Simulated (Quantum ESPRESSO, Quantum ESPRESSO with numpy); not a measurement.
Entries from a set of simulations; values are calculated unless marked as measured.

```
! title: BN (4H polytype, cell built by hand): band edges, effective masses and transport
! method: DFT PBEsol, scalar-relativistic, plane waves, GBRV ultrasoft pseudopotentials
! program: Quantum ESPRESSO 7.5 and Quantum ESPRESSO with numpy post-processing
! settings of one run: cutoff 45 Ry, 9×9×4 k-mesh, fixed occupations, SCF threshold 1.00e-11 Ry
! cost: 6 runs, 2.1 min in all on 4 MPI ranks of Arm Neoverse V1, shared host (the runs of this entry)
! notes: Semilocal functionals usually give gaps that are too small, and light masses that are too light along with them. The cell was built by hand with ideal stacking and relaxed free-standing, without a substrate.
! gap: 5.363 eV, indirect
! valence-band maximum: Γ
! conduction-band minimum: M
! electron masses (mₑ): 0.357, 0.505, 0.775
! electron valleys: 3
! hole masses along [100], from the top branch down (mₑ): 1.49, 0.353
! hole masses along [001], from the top branch down (mₑ): 1.26, 1.26
! Seebeck coefficient at 300 K, n-type 1e19 cm⁻³ (x, y, z): -310, -310, -302 µV/K
! Seebeck coefficient at 300 K, p-type 1e19 cm⁻³ (x, y, z): 356, 356, 351 µV/K
CELL_PARAMETERS angstrom
2.54634 0.00000 0.00000
-1.27317 2.20519 0.00000
0.00000 0.00000 8.36986
ATOMIC_POSITIONS crystal
B 0.66667 0.33333 0.99971
B 0.00000 0.00000 0.25040
B 0.33333 0.66667 0.49971
B 0.00000 0.00000 0.75040
N 0.66667 0.33333 0.18791
N 0.00000 0.00000 0.43698
N 0.33333 0.66667 0.68791
N 0.00000 0.00000 0.93698
```

[Launcher and loader lines and one remark on files are left out of these logs.]

[Logs are printed without paths, hosts, clocks, repeated set-up lines and the standing remarks that a program may print on its own settings, such as how far it seeks lower states.]

[Hosts, paths, dates, database ids (printed as entryN), source tags and the programs' standing remarks are cut or masked in the printed files.]
